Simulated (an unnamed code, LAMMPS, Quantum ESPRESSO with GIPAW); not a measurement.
# Reading the 27Al spectrum of a model aluminate glass

The model is an aluminate glass of 32 atoms, Al8Ba3Ca3O18, relaxed by DFT. Its 27Al parameters were calculated by GIPAW (PBE, shifts against aqueous Al3+), field gradients by PAW.

Simulated spectrum: 27Al fast MAS, 20 T (222.1 MHz), central transition to second order, lines broadened by 2 ppm; rigid lattice, with dipolar and J couplings and satellite transitions left out.

δ (ppm), intensity and a bar:
```
     98.5       0.00 
     96.2       0.00 
     93.9       0.00 
     91.7       0.00 
     89.4       0.02 
     87.1       0.10 ###
     84.8       0.37 ###########
     82.9       0.70 #####################
     82.6       0.68 ####################
     80.3       0.52 ################
     78.0       0.55 #################
     75.7       0.79 ########################
     73.5       0.83 #########################
     72.1       1.00 ##############################
     71.2       0.88 ##########################
     68.9       0.28 ########
     66.6       0.04 #
     64.4       0.01 
     62.1       0.00 
     59.8       0.00 
     57.5       0.00 
     55.3       0.00 
     53.0       0.00 
     50.7       0.00 
     48.4       0.00 
     46.2       0.00 
     43.9       0.00 
     41.6       0.01 
     39.3       0.12 ####
     37.1       0.22 #######
     35.7       0.25 #######
     34.8       0.23 #######
     32.5       0.10 ###
     30.2       0.04 #
     28.0       0.00 
     25.7       0.00 
     23.4       0.00 
     21.1       0.00 
     19.0       0.00
```

Well-separated maxima, weaker and overlapping ones left out (ppm: height): 82.9: 0.70, 72.1: 1.00, 35.7: 0.25.

| line | δ_iso (ppm) | span on the shift scale (ppm) | \|C_Q\| (MHz) | η_Q |
| --- | --- | --- | --- | --- |
| 1 | 88.3 | 60.7 | 6.73 | 0.69 |
| 2 | 85.2 | 27.2 | 3.59 | 0.92 |
| 3 | 83.2 | 62.2 | 7.11 | 0.68 |
| 4 | 81.8 | 50.3 | 6.45 | 0.83 |
| 5 | 80.9 | 25.5 | 5.52 | 0.87 |
| 6 | 74.9 | 34.5 | 4.10 | 0.82 |
| 7 | 73.4 | 34.8 | 4.19 | 0.44 |
| 8 | 40.5 | 54.5 | 5.86 | 0.63 |

**Question.** What surrounds the Al atoms behind each line?

In the model: Al[4]: lines 1, 2, 3, 4, 5, 6, 7; Al[5]: line 8. The classes stand apart in shift or in quadrupolar coupling.

```csv
atom,surroundings,further,mean bond (Å),bridge angle (°),δ_iso (ppm)
Al6,Al[4],next 4 Al,1.773,143,88.3
Al7,Al[4],next 4 Al,1.768,139,85.2
Al5,Al[4],next 2 Al,1.790,126,83.2
Al4,Al[4],next 4 Al,1.774,127,81.8
Al8,Al[4],next 3 Al,1.783,122,80.9
Al3,Al[4],next 4 Al,1.813,130,74.9
Al1,Al[4],next 4 Al,1.772,161,73.4
Al2,Al[5],next 5 Al,1.894,141,40.5
```

Higher coordination shields Al: the mean shift drops by 41 ppm for each further neighbour, judged on single atoms in some classes. A cell this small, quenched at 50 K/ps, samples local units but gives no reliable shares of them. Strain and the lack of motion tend to raise the couplings of tetrahedral and modifier sites above measured ones. Non-bridging oxygen on aluminium is rare in real glasses unless modifiers are in large excess, and a fast quench makes more of it. In tests on four oxide crystals this set-up gave field gradients 4 to 9 % above those of a second PAW code at oxygen, and 6 % below at Al in corundum. Spin-orbit coupling is missing, which matters for the heavy atoms and their light neighbours. The k mesh (2×2×2, shifted) is coarse and was not converged for this cell. The reference line of 27Al has a scatter of 4.0 ppm.

Measured cost of this study's runs, whether or not they are used above (PBE, Ba3Ca3Al8O18, 32 atoms, k-mesh 2×2×2), on shared hosts:

| program | run | cutoff | hardware | wall time |
| --- | --- | --- | --- | --- |
| unnamed code | SCF and fields at the nuclei | 420 eV | 4 threads of Arm Neoverse V2 | 14 s |

Each time is that of one step. Some steps read the files of earlier runs, which need not all be listed here.

[Logs are printed without paths, hosts, clocks, repeated set-up lines and the standing remarks that a program may print on its own settings, such as how far it seeks lower states.]

[Hosts, paths, dates, database ids (printed as entryN), source tags and the programs' standing remarks are cut or masked in the printed files.]

[Where a shifted k mesh is named, it is that of the shielding runs; field gradients and relaxations by the unnamed code can have run on the unshifted mesh.]

[This study's Quantum ESPRESSO runs used a patched development version (8.0dev).]
